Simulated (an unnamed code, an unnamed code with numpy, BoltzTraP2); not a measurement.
# Strain and the band edges of KLuS2 (invented, CuAu-ordered zincblende type), part 2 of 2

Aim: how do the band edges of KLuS2 (invented, CuAu-ordered zincblende type) move and split under small strains? The cell was relaxed beforehand at this level; its volume lies 19.2 % under that of the starting entry.

unnamed code; DFT PBEsol, scalar-relativistic, plane waves, PAW.

So far. Step 5 (Strained cell: uniform, -0.5 %): The pressure is 0.49 GPa.

## 8. Strained cell: along z, +0.5 %

A stretch along z gives the potentials and stresses for that axis.

The cell differs from the one that the last finished run ended in (a 4.148 → 4.169 Å, c 7.347 → 7.383 Å).

The input, input.yaml:

```yaml
crystal:
  lattice:
    - [4.1688519007, 0.0, 0.0]
    - [0.0, 4.1688519007, 0.0]
    - [0.0, 0.0, 7.3834237453]
  atoms:
    - { symbol: K, position: [0.0, 0.0, 0.0] }
    - { symbol: Lu, position: [0.5, 0.5, 0.5] }
    - { symbol: S, position: [0.0, 0.5, 0.303482107] }
    - { symbol: S, position: [0.5, 0.0, 0.696517893] }
kpoints:
  mp_grid: { grid: [4, 4, 4] }
hamiltonian:
  xc: pbesol
scf:
  occupations: { method: gaussian, width: 0.01 }
  n_extra_bands: 8
output:
  forces: true
  stress: true
  eigenvalues: true
  eigenstates: { kpoints: [[0.0, 0.0, 0.0], [0.5, 0.5, 0.5], [0.0, 0.0, 0.0]] }
  write_potential: true
  volumetric_format: npy
relax:
  adjacent_minimum: "off"
  f_tol: 0.002
  max_steps: 30
```

The run is started by

```console
dft run input.yaml --threads 2 --pin off --max-ram 5120MiB --backend cpu --events-out ev --progress --plain --runs-dir out
```

Numbers of over 12 decimals in the logs are rounded to 6 here.

Output:

```text
[...]
Crystal: 4 atoms, lattice volume = 128.319 Å³
Basis set: ecut = 420 eV, 2481 PW (Γ), exchange–correlation on 60×60×100 points (8 copies of the dense FFT grid, shifted against one another)
Bands: 31, of which v1, the nominal top of the filled ones, is band 23 counted from 1 (22 counted from 0)
Symmetry: 8 space group operations
[...]
k-point 17: bands = [... 19 lower, 2.6156, 3.2672, 3.2672, 3.2985, 6.9650, 6.9650, 8.3550, 8.8770, ... 4 higher]
--- Relaxed structure (3 steps of the walk, 3 accepted, 0 SCFs on fresh bases) ---
  F+E_penalty+E_count = -17903.59975354 eV   max|allowed force component| = 5.637e-5 eV/Å
  atoms:
    - { symbol: K, position: [0, 0.0, 0.0] }
    - { symbol: Lu, position: [0.5, 0.5, 0.5] }
    - { symbol: S, position: [0, 0.5, 0.303891] }
    - { symbol: S, position: [0.5, 0.0, 0.696109] }
[key lines of the parts left out:]
SCF converged after 5 iterations
Free energy (F): -17903.599754 eV
Fermi energy:    5.326892 eV
P = ⅓ Tr σ = -0.1724 GPa (-1.724 kbar)
```

The job ended after 13 s (2 threads of Intel Xeon Platinum 8488C (Sapphire Rapids), shared host; peak memory 0.45 GiB).

From the run's Fermi level; bands 1 to 23 are filled. Levels at the listed points:

| k1 | k2 | k3 | band 21 (eV) | band 22 (eV) | band 23 (eV) | band 24 (eV) | band 25 (eV) | band 26 (eV) |
| --- | --- | --- | --- | --- | --- | --- | --- | --- |
| 0 | 0 | 0 | -2.681 | -1.447 | -1.447 | 1.446 | 2.404 | 2.619 |
| 0.5 | 0.5 | 0.5 | -2.06 | -2.06 | -2.028 | 1.638 | 1.638 | 3.028 |
| 0 | 0 | 0 | -2.681 | -1.447 | -1.447 | 1.446 | 2.404 | 2.619 |

## 9. Strained cell: along z, -0.5 %

The same strain reversed: the difference of the two runs gives the linear term.

The cell differs from the one that the last finished run ended in (c 7.383 → 7.310 Å).

Edit input.yaml of step 8 so:

```diff
@@ -4,3 +4,3 @@
     - [0.0, 4.1688519007, 0.0]
-    - [0.0, 0.0, 7.3834237453]
+    - [0.0, 0.0, 7.3099568423]
   atoms:
```

Output:

```text
[...]
Crystal: 4 atoms, lattice volume = 127.042 Å³
Basis set: ecut = 420 eV, 2457 PW (Γ), exchange–correlation on 60×60×100 points (8 copies of the dense FFT grid, shifted against one another)
Bands: 31, of which v1, the nominal top of the filled ones, is band 23 counted from 1 (22 counted from 0)
Symmetry: 8 space group operations
[...]
k-point 17: bands = [... 19 lower, 2.6772, 3.3497, 3.3497, 3.3673, 7.0311, 7.0311, 8.4247, 8.9418, ... 4 higher]
--- Relaxed structure (3 steps of the walk, 3 accepted, 0 SCFs on fresh bases) ---
  F+E_penalty+E_count = -17903.59980837 eV   max|allowed force component| = 9.774e-6 eV/Å
  atoms:
    - { symbol: K, position: [0, 0.0, 0] }
    - { symbol: Lu, position: [0.5, 0.5, 0.5] }
    - { symbol: S, position: [0, 0.5, 0.303059] }
    - { symbol: S, position: [0.5, 0.0, 0.696941] }
[key lines of the parts left out:]
SCF converged after 5 iterations
Free energy (F): -17903.599808 eV
Fermi energy:    5.407594 eV
P = ⅓ Tr σ = 0.1815 GPa (1.815 kbar)
```

Wall time 12 s (2 threads); peak memory 0.47 GiB; 24 s of CPU time.

From the run's Fermi level; bands 1 to 23 are filled. Levels at the listed points:

| k1 | k2 | k3 | band 21 (eV) | band 22 (eV) | band 23 (eV) | band 24 (eV) | band 25 (eV) | band 26 (eV) |
| --- | --- | --- | --- | --- | --- | --- | --- | --- |
| 0 | 0 | 0 | -2.702 | -1.468 | -1.468 | 1.468 | 2.394 | 2.649 |
| 0.5 | 0.5 | 0.5 | -2.058 | -2.058 | -2.04 | 1.623 | 1.623 | 3.017 |
| 0 | 0 | 0 | -2.702 | -1.468 | -1.468 | 1.468 | 2.394 | 2.649 |

## 10. Deformation potentials

Levels of different cells share no zero. Differences between bands need none; single edges are taken against the potential at the nuclei and a deep semicore band.

This step: DFT PBEsol, scalar-relativistic, plane waves, PAW (unnamed code with numpy post-processing).

Numbers from this step:

* modulus for uniform scaling (Voigt): 31.3 GPa
* conduction volume potential: -0.578 eV, from the deepest semicore band
* valence volume potential: 2.194 eV, from the deepest semicore band
* longitudinal constants: 48.7, 48.7, 55.5 GPa, along x, y and z of the run's Cartesian frame, ions relaxed
* effective acoustic potentials: 0.74, 3.47 eV, electrons and holes, as the scattering model takes them: the volume part, with a shear part where a uniaxial potential or b and d were obtained; below cubic symmetry the r.m.s. over the strain directions that were run, each counted once
* bulk modulus: 30.3 GPa
* volume deformation potential of the gap: -2.773 eV, dE_gap/dlnV
* pressure coefficient of the gap: 79.3 meV/GPa

Central differences at +-0.005; hydro per unit volume strain; mean over a degenerate set; potential at the nuclei: smooth potential under a Gaussian of 0.2 Å, mean over atoms; neither reference gives absolute potentials. Deformation, by row:

| strain | band | point | kx (Å⁻¹) | ky (Å⁻¹) | kz (Å⁻¹) | dE/d(strain), from the electrostatic potential at the nuclei (eV) | the same from the deepest semicore band (eV) | lowest branch less the mean (eV) | highest branch less the mean (eV) |
| --- | --- | --- | --- | --- | --- | --- | --- | --- | --- |
| hydro | conduction | Γ | 0 | 0 | 0 | -1.128 | -0.578 | - | - |
| hydro | conduction | A | -0.754 | -0.754 | -0.428 | 2.065 | 2.614 | 0 | 0 |
| hydro | valence | Γ | 0 | 0 | 0 | 1.645 | 2.194 | 0 | 0 |
| xx | conduction | Γ | 0 | 0 | 0 | -1.538 | -0.372 | - | - |
| xx | conduction | A | -0.754 | -0.754 | -0.428 | 1.464 | 2.63 | -1.221 | 1.221 |
| xx | valence | Γ | 0 | 0 | 0 | 0.51 | 1.676 | -3.285 | 3.285 |
| zz | conduction | Γ | 0 | 0 | 0 | -0.307 | -0.98 | - | - |
| zz | conduction | A | -0.754 | -0.754 | -0.428 | 3.265 | 2.592 | 0 | 0 |
| zz | valence | Γ | 0 | 0 | 0 | 3.917 | 3.244 | 0 | 0 |

One per cent more volume, by uniform scaling, moves the gap of 2.92 eV by -28 meV.

## 11. Summary of results

- modulus for uniform scaling (Voigt): 31.3 GPa
- conduction volume potential: -0.578 eV, from the deepest semicore band
- valence volume potential: 2.194 eV, from the deepest semicore band
- longitudinal constants: 48.7, 48.7, 55.5 GPa, along x, y and z of the run's Cartesian frame, ions relaxed
- effective acoustic potentials: 0.74, 3.47 eV, electrons and holes, as the scattering model takes them: the volume part, with a shear part where a uniaxial potential or b and d were obtained; below cubic symmetry the r.m.s. over the strain directions that were run, each counted once
- bulk modulus: 30.3 GPa
- volume deformation potential of the gap: -2.773 eV, dE_gap/dlnV
- pressure coefficient of the gap: 79.3 meV/GPa

What this shows: The gap changes by -2.77 eV per unit of uniform volume strain, and by 79 meV per GPa of hydrostatic pressure. Uniform shrinking of the cell opens the gap. Pressure strains the axes unevenly, so the pressure coefficient follows from the strain along each axis and is not the volume potential over the bulk modulus. Differences between bands need no reference. Shifts of a single edge depend on the reference, and neither one used here is absolute. Spin–orbit coupling is left out, which can shift and split bands of the heavier elements. The structure was built on a prototype and is not known to exist; its stability against other structures was not tested. Below cubic symmetry pressure strains the axes unequally, so the pressure coefficient is built from the potentials along the axes and differs from −a/B.

[Launcher and loader lines and one remark on files are left out of these logs.]

[Logs are printed without paths, hosts, clocks, repeated set-up lines and the standing remarks that a program may print on its own settings, such as how far it seeks lower states.]

[Hosts, paths, dates, database ids (printed as entryN), source tags and the programs' standing remarks are cut or masked in the printed files.]
